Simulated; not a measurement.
# Metal on semiconductor: SiC/AlN/TiC, part 4 of 4

Wanted: barrier heights, local density of states and T(E) for SiC/AlN/TiC. The semiconductor is SiC zinc blende(111), undoped, with its far face capped by hydrogen, and the metal is TiC rock salt(111), with AlN wurtzite(0001) between them (whole bilayers). After relaxation the nearest pair at the metal is C–N at 2.32 Å, along the normal. The common net has a side of 3.097 Å, which strains the semiconductor by +0.0 %, the layer between by -1.1 % and the metal by +1.1 %, against typed lattice constants near PBE's. The first steps treat the bulk crystals alone.

PBE DFT, plane waves, PAW files (the session's first sound run).

So far, channels of the lower lead: step 5 (the contact's transmission, atomic planes in the barrier 8 …) 0.00926.

### 6. The contact's transmission, atomic planes in the barrier 12, gap between the electrodes 16.87 Å

Level of this step: PBE DFT, plane waves, PAW files; ballistic transmission by layer matching between semi-infinite leads.

System of this step: SiC/AlN/TiC. The cell holds 53 atoms: 20 C, 10 Si, 6 N, 6 Al, 10 Ti and 1 H. Its edges and angles: a = 3.097 Å, b = 3.097 Å, c = 92.860 Å, α = 90.0°, β = 90.0°, γ = 120.0°. Regions: left electrode, 20 atoms (10 C and 10 Si); barrier, 12 atoms (6 N and 6 Al); right electrode, 20 atoms (10 C and 10 Ti). Vacuum lies along c.

A thicker layer between them.

File input.yaml:

```yaml
crystal:
  lattice:
    - [3.097, 0.0, 0.0]
    - [-1.5485, 2.6820806755, 0.0]
    - [0.0, 0.0, 92.8598903303]
  atoms:
    - { symbol: C, position: [0.66666667, 0.33333333, 0.1626105733] }
    - { symbol: Si, position: [0.0, 0.0, 0.1694177032] }
    - { symbol: C, position: [0.0, 0.0, 0.1898416245] }
    - { symbol: Si, position: [0.33333333, 0.66666667, 0.1966487544] }
    - { symbol: C, position: [0.33333333, 0.66666667, 0.2170726757] }
    - { symbol: Si, position: [0.66666667, 0.33333333, 0.2238798056] }
    - { symbol: C, position: [0.66666667, 0.33333333, 0.244303727] }
    - { symbol: Si, position: [0.0, 0.0, 0.2511108568] }
    - { symbol: C, position: [0.0, 0.0, 0.2715347782] }
    - { symbol: Si, position: [0.33333333, 0.66666667, 0.2783419081] }
    - { symbol: C, position: [0.33333333, 0.66666667, 0.2987658294] }
    - { symbol: Si, position: [0.66666667, 0.33333333, 0.3055729593] }
    - { symbol: C, position: [0.66666667, 0.33333333, 0.3259968806] }
    - { symbol: Si, position: [0.0, 0.0, 0.3328040105] }
    - { symbol: C, position: [0.0, 0.0, 0.3532279319] }
    - { symbol: Si, position: [0.33333333, 0.66666667, 0.3600350618] }
    - { symbol: C, position: [0.33333333, 0.66666667, 0.3804589831] }
    - { symbol: Si, position: [0.66666667, 0.33333333, 0.387266113] }
    - { symbol: C, position: [0.66666667, 0.33333333, 0.4078549486] }
    - { symbol: Si, position: [0.0, 0.0, 0.414218821] }
    - { symbol: "N", position: [0.0, 0.0, 0.4336710515] }
    - { symbol: Al, position: [0.33333333, 0.66666667, 0.4411108493] }
    - { symbol: "N", position: [0.33333333, 0.66666667, 0.4611017714] }
    - { symbol: Al, position: [0.0, 0.0, 0.4685751071] }
    - { symbol: "N", position: [0.0, 0.0, 0.4885746293] }
    - { symbol: Al, position: [0.33333333, 0.66666667, 0.4960267454] }
    - { symbol: "N", position: [0.33333333, 0.66666667, 0.5159922699] }
    - { symbol: Al, position: [0.0, 0.0, 0.5234656055] }
    - { symbol: "N", position: [0.0, 0.0, 0.5434651277] }
    - { symbol: Al, position: [0.33333333, 0.66666667, 0.5509172438] }
    - { symbol: "N", position: [0.33333333, 0.66666667, 0.5708827683] }
    - { symbol: Al, position: [0.0, 0.0, 0.5798715612] }
    - { symbol: C, position: [0.33333333, 0.66666667, 0.5959087025] }
    - { symbol: Ti, position: [0.66666667, 0.33333333, 0.6075978294] }
    - { symbol: C, position: [0.0, 0.0, 0.6216684846] }
    - { symbol: Ti, position: [0.33333333, 0.66666667, 0.6350547638] }
    - { symbol: C, position: [0.66666667, 0.33333333, 0.6484410429] }
    - { symbol: Ti, position: [0.0, 0.0, 0.6618273221] }
    - { symbol: C, position: [0.33333333, 0.66666667, 0.6752136012] }
    - { symbol: Ti, position: [0.66666667, 0.33333333, 0.6885998804] }
    - { symbol: C, position: [0.0, 0.0, 0.7019861595] }
    - { symbol: Ti, position: [0.33333333, 0.66666667, 0.7153724387] }
    - { symbol: C, position: [0.66666667, 0.33333333, 0.7287587178] }
    - { symbol: Ti, position: [0.0, 0.0, 0.7421449969] }
    - { symbol: C, position: [0.33333333, 0.66666667, 0.7555312761] }
    - { symbol: Ti, position: [0.66666667, 0.33333333, 0.7689175552] }
    - { symbol: C, position: [0.0, 0.0, 0.7823038344] }
    - { symbol: Ti, position: [0.33333333, 0.66666667, 0.7956901135] }
    - { symbol: C, position: [0.66666667, 0.33333333, 0.8090763927] }
    - { symbol: Ti, position: [0.0, 0.0, 0.8224626718] }
    - { symbol: C, position: [0.33333333, 0.66666667, 0.8358489509] }
    - { symbol: Ti, position: [0.66666667, 0.33333333, 0.8492352301] }
    - { symbol: H, position: [0.66666667, 0.33333333, 0.1507647699] }
kpoints:
  mp_grid: { grid: [12, 12, 1] }
scf:
  occupations: { method: fermi_dirac, width: 0.1 }
  max_iter: 150
hamiltonian:
  xc: pbe
efield:
  axis: 3
  dipole_correction: true
output:
  transmission:
    kmesh: [18, 18]
    e_range: [-2.5, 2.5]
    de: 0.05
    leads: [[8, 10], [42, 44]]
  dos: { projected: true, e_range: [-6, 5], de: 0.05 }
  write_potential: true
  write_density: true
  volumetric_format: npy
```

Launch:

```bash
dft run input.yaml --threads 4 --pin off --max-ram 12288MiB --backend cpu --events-out ev --progress --plain --runs-dir out
```

Numbers of over 12 decimals in the logs are rounded to 6 here.

The log of the run:

```text
[...]
Crystal: 53 atoms, lattice volume = 771.332 Å³
Basis set: ecut = 420 eV, 15023 PW (Γ)
Bands: 198, of which v1, the nominal top of the filled ones, is band 145 counted from 1 (144 counted from 0)
Symmetry: 6 space group operations
[...]
k-points: 19 of 144 (time reversal used)
[...]
SCF iter   1: F=—  HF=-41951.101020 eV  |F-HF|=—  |Δ(HF+E_count)|=         —  Δρ=8.03e-3  dr2=5.67e1  ethr=1.77e-3  p=-0.047 e·Å  D=-1.10e-2 V/Å  ΔV_dip=1.02 eV  dr2_dipole=3.26e1  V_vac-E_F(+/−)=4.34/3.32 eV  ⟨swp⟩=8.9  Hψ=19389  notcnv=0  defer=226
[...]
SCF iter  37: F=—  HF=-41950.733185 eV  |F-HF|=—  |Δ(HF+E_count)|=   4.06e-3  Δρ=5.12e-4  dr2=2.86e-1  ethr=3.46e-7  p=-0.066 e·Å  D=-1.55e-2 V/Å  ΔV_dip=1.44 eV  dr2_dipole=2.30e-1  V_vac-E_F(+/−)=4.52/3.08 eV  ⟨swp⟩=21.9  Hψ=31492  notcnv=0
[...]
iteration 37: the SCF's residuals had fallen too slowly under its mixing. It goes on by minimising its free energy, and can end on another state than longer mixing would; under `scf.algorithm: density_mixing` no SCF does so, but by `scf.convergence.dm_fallback`
SCF iter  38: F=—  HF=-42224.978941 eV  |F-HF|=—  |Δ(HF+E_count)|=    2.74e2  Δρ=3.76e-1  dr2=4.92e5  ethr=3.46e-7  p=0.583 e·Å  D=1.37e-1 V/Å  ΔV_dip=-12.70 eV  dr2_dipole=6.62e5  V_vac-E_F(+/−)=-1.69/11.01 eV  ⟨swp⟩=33.8  Hψ=71581  notcnv=0
[...]
SCF iter  47: F=-41950.725808 eV  HF=-41950.725808 eV  |F-HF|=2.80e-9  |Δ(HF+E_count)|=  4.58e-10  Δρ=1.62e-7  dr2=1.64e-9  ethr=1.00e-12  p=-0.076 e·Å  D=-1.78e-2 V/Å  ΔV_dip=1.66 eV  dr2_dipole=2.45e-10  V_vac-E_F(+/−)=4.53/2.87 eV  ⟨swp⟩=1.0  Hψ=10216  notcnv=0
SCF 1 converged in 47 iterations: F = -41950.725808 eV  dr2 = 1.64e-9
[...]
transmission: 246 of 2442 steps passed
transmission: 490 of 2442 steps passed
[...]
transmission: 2442 of 2442 steps passed
[...]
SCF converged after 47 iterations
Free energy (F): -41950.725808 eV
[...]
Internal energy: -41950.401634 eV  (E = F + TS)
E sigma→0 (E₀):  -41950.563721 eV
Entropy (-TS):   -0.324175 eV (-6.117 meV/atom)
Fermi energy:    7.351142 eV
Dipole field:    D = -0.017853 V/Å  (p = -0.076103 e·Å, saw-weighted, corrected)
Work function:   Φ+ = 4.5307 eV   Φ− = 2.8728 eV
[...]
--- Band table (eV; the first three rows and the last of 19) ---
  k-point 0: bands = [... 141 lower, 7.6648, 7.9636, 7.9963, 7.9963, 8.3259, 8.3259, 8.4461, 8.4461, ... 49 higher]
  k-point 1: bands = [... 141 lower, 7.4100, 7.4418, 7.7174, 7.8232, 7.9660, 8.1420, 8.1680, 8.3870, ... 49 higher]
  k-point 2: bands = [... 141 lower, 6.9693, 7.0806, 7.2450, 7.3471, 7.5841, 7.8857, 8.1492, 8.3927, ... 49 higher]
  k-point 18: bands = [... 141 lower, 5.2370, 5.4737, 7.2901, 7.3833, 7.6709, 9.1752, 9.2618, 9.2980, ... 49 higher]
--- Transmission ---
  basis      : 73 plane waves across, 66 finite elements along
  points     : 37, standing for a mesh of 18 x 18
[...]
channels       : 9.259259e-3 a spin
[...]
slowest decay  : 0.0967 /Å at (0.4444, 0.0000)
[...]
channels       : 3.981481e-1 a spin
[...]
slowest decay  : 0.0054 /Å at (0.1667, 0.0000)
  junction   : crystal 0 to crystal 1, 26.48 to 66.34 Å
    transmission   : 0.000000e0 a spin
[...]
```

Elapsed: 22 min, on 4 threads of Intel Xeon Platinum 8559C (Emerald Rapids), shared host; peak memory 7.7 GiB.

This step gave:

```yaml
free_energy: -41950.7258 eV
fermi_energy: 7.351 eV
potential_step_in_the_lower_lead: 44.5 meV
potential_step_in_the_upper_lead: 10.3 meV
work_function_upper_face: 4.531 eV
work_function_lower_face: 2.873 eV
dipole_moment: -0.07610 e·Å
dipole_field: -0.01785 V/Å
```

One spin. The transmission, zone mean by energy, zero at the Fermi level:

```csv
energy (eV),"transmission, zone mean"
-2.50,2.9e-4
-2.35,2.3e-4
-2.15,6.3e-5
-2.00,4.2e-5
-1.80,1.9e-5
-1.65,9.0e-6
-1.45,1.9e-6
-1.30,0
-1.10,0
-0.95,0
-0.80,0
-0.60,0
-0.45,0
-0.25,0
-0.10,0
0.00,0
0.10,6.8e-6
0.25,2.2e-5
0.45,2.7e-5
0.60,4.0e-5
0.80,5.2e-5
0.95,6.9e-5
1.10,1.0e-4
1.30,1.7e-4
1.45,3.0e-4
1.65,9.0e-4
1.80,0.00544
1.90,0.0129
2.00,0.00289
2.10,0.00755
2.15,0.00398
2.35,0.00282
2.40,0.00319
2.50,0.00237
```

One spin. The open channels, zone mean by energy, zero at the Fermi level:

| energy (eV) | lower lead | upper lead |
| --- | --- | --- |
| -2.400 | 1.05 | 2.14 |
| -2.200 | 0.75 | 2.12 |
| -2.000 | 0.583 | 1.90 |
| -1.800 | 0.398 | 1.75 |
| -1.600 | 0.213 | 1.53 |
| -1.400 | 0.0463 | 1.31 |
| -1.200 | 0 | 1.19 |
| -1.000 | 0 | 1.06 |
| -0.800 | 0 | 0.889 |
| -0.600 | 0 | 0.685 |
| -0.400 | 0 | 0.519 |
| -0.200 | 0 | 0.333 |
| 0.000 | 0.00926 | 0.398 |
| 0.200 | 0.0278 | 0.426 |
| 0.400 | 0.0648 | 0.593 |
| 0.600 | 0.120 | 0.648 |
| 0.800 | 0.176 | 0.864 |
| 1.000 | 0.213 | 0.910 |
| 1.200 | 0.306 | 1.08 |
| 1.400 | 0.343 | 1.15 |
| 1.600 | 0.398 | 1.15 |
| 1.800 | 0.528 | 1.36 |
| 2.000 | 0.602 | 1.38 |
| 2.200 | 0.639 | 1.60 |
| 2.400 | 0.713 | 1.60 |

Projected DOS an atom over height of the atomic layer and energy from the Fermi level. Layers: H C Si C Si C Si C Si C Si C Si C Si C Si C Si C Si N Al N Al N Al N Al N Al N Al C Ti C Ti C Ti C Ti C Ti C Ti C Ti C Ti C Ti C Ti; projections on atoms miss part of the total, and the computed bands can run out at the top of the range; a column is the mean of 4 neighbouring layers, the last of those left over.

Ten even steps from '0' (0.00 states/eV) to '9' (2.62 states/eV), each cell a mean:
```
00000000011111
01111011111112
11111010466662
00111110233332
00000110255557
00000100123337
00000000111129
00000000011116
00000000001103
00000000100009
00000000100019
00000000001100
00000000111111
00000001222222
11110001244442
12111002244442
11221022122221
11212032122221
12222131111121
11112221000010
11111211000000
11111211000000
```
Columns: height of the atomic layer (Å) from 15.6 to 78.9 (not evenly spaced); rows upwards: energy from the Fermi level (eV) from -6 to 5.

The semiconductor's channels close between -1.40 and +0.00 eV. In the worse lead the potential repeats within 44 meV, which the program flags as too much for a lead, so a field runs through the lead, as a polar stacking gives, or the lead is short.

### 7. Results

| Quantity | Value |
| --- | --- |
| valence edge of the semiconductor lead against the Fermi level, 8 planes | -1.40 eV |
| conduction edge of the semiconductor lead against the Fermi level, 8 planes | +0.00 eV |
| valence edge of the semiconductor lead against the Fermi level, 12 planes | -1.40 eV |
| conduction edge of the semiconductor lead against the Fermi level, 12 planes | +0.00 eV |

The metal's Fermi level lies at the conduction edge of the semiconductor (edges at -1.40 and +0.00 eV), so no Schottky barrier is left for electrons in the semiconductor, and the layer between limits the current. The edges are read from the typed mesh and energy grid, to 0.05 eV at best; the semiconductor's potential still steps by 45 meV a period, so they depend on where the lead is cut. Adding 4 atomic planes to the layer under the metal moves the conduction edge by +0.00 eV, about one grid step or less. The semiconductor is undoped and only a few nanometres thick, with its far face capped by hydrogen. A semilocal functional narrows gaps, and the two barriers add up to the gap, so their sum is too small. No spin-orbit coupling, phonons, disorder or image charges enter; the interfaces are ordered, one cell wide and lattice-matched by strain. Semilocal gaps are too small, which can bring a band edge of the barrier nearer to the Fermi level than it is.

[Logs are printed without paths, hosts, clocks, repeated set-up lines and the standing remarks that a program may print on its own settings, such as how far it seeks lower states.]

[Hosts, paths, dates, database ids (printed as entryN), source tags and the programs' standing remarks are cut or masked in the printed files.]
